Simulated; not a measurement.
## HfSeS monolayer, Janus: optical mode 4 A1 against strain, fitted and tested on a withheld row

System: HfSeS monolayer, Janus, 1 Hf, 1 S and 1 Se in the cell. From the study “HfSeS monolayer, Janus under biaxial strain in the plane of the sheet”.

Method: DFT LDA, scalar-relativistic, plane waves, PAW; PAW set soft_1. Settings shared by all rows: cutoff 420 eV. These are harmonic frequencies at zero temperature: anharmonic shifts, linewidths and thermal expansion are left out. Spin-orbit coupling is left out, which can matter for the heavy elements here. The starting cell was built on a prototype and not taken from a measurement. The PAW files were made for PBE; the program adapts parts of them to the functional of the run, but their partial waves stay those of PBE, an approximation that was not tested in this session. Only the zone centre was solved, so an instability at another wavevector cannot show here. In a sheet the LO-TO splitting vanishes at the zone centre, so no such term is missing here.

Optical modes are counted from below at rest and tracked from member to member by their patterns, and modes that stay within 0.3 cm⁻¹ of each other stand once; labels, where given, are those at rest; the cell is clamped and the atoms are relaxed.

Results; the value marked ? is withheld:

| strain (%) | optical mode 4 A1 (cm⁻¹) |
| --- | --- |
| -3 | 331.47 |
| -2 | 325.13 |
| -1 | 318.70 |
| 0 | 312.24 |
| 1 | 305.77 |
| 2 | ? |
| 3 | 292.88 |
| 4 | 286.48 |
| 5 | 280.12 |

Q: Choose a law, fit it, and give the withheld optical mode 4 A1 (strain = 2 %).

**Law.** A mode that keeps its pattern shifts smoothly with strain, linearly at first; a cubic holds the slope and its change. In symbols, ω = c0 + c1 x + c2 x² + c3 x³, x in %, with optical mode 4 A1 in cm⁻¹.

**Fit.** Least squares on 8 rows gives c0 = 312.247, c1 = -6.4614, c2 = -0.0077472 and c3 = 0.0030441.

```
strain (%)  computed      fit  computed − fit
        -3    331.47  331.479          -0.009
        -2    325.13  325.114           0.016
        -1    318.70  318.698           0.002
         0    312.24  312.247          -0.007
         1    305.77  305.781          -0.011
         3    292.88  292.875           0.005
         4    286.48  286.472           0.008
         5    280.12  280.127          -0.007
```

At zero strain the mode shifts by -6.46 cm⁻¹, or -2.07 %, for each percent of strain.

**Prediction.** At strain = 2 % the law predicts 299.318 cm⁻¹. The computed value is 299.32 cm⁻¹, within one unit of its last digit of the prediction. The row lies between fitted rows, so this is an interpolation. The miss is of the size of the rounding of the printed values.

Wall times in the study that this comes from, which may hold more runs than are used here (LDA, HfSeS, 3 atoms, cutoff 420 eV), all on 8 threads of Arm Neoverse V1, shared host:

| run | k-mesh | runs | wall time |
| --- | --- | --- | --- |
| cell relaxation | 6×6×1 | 1 | 8.2 s |
| cell relaxation | 12×12×1 | 2 | 9.1 to 24 s each |
| DFPT phonons | 12×12×1 | 9 | 49 to 63 s each |
| relaxation of atoms | 12×12×1 | 8 | 15 to 19 s each |

[Logs are printed without paths, hosts, clocks, repeated set-up lines and the standing remarks that a program may print on its own settings, such as how far it seeks lower states.]

[Hosts, paths, dates, database ids (printed as entryN), source tags and the programs' standing remarks are cut or masked in the printed files.]
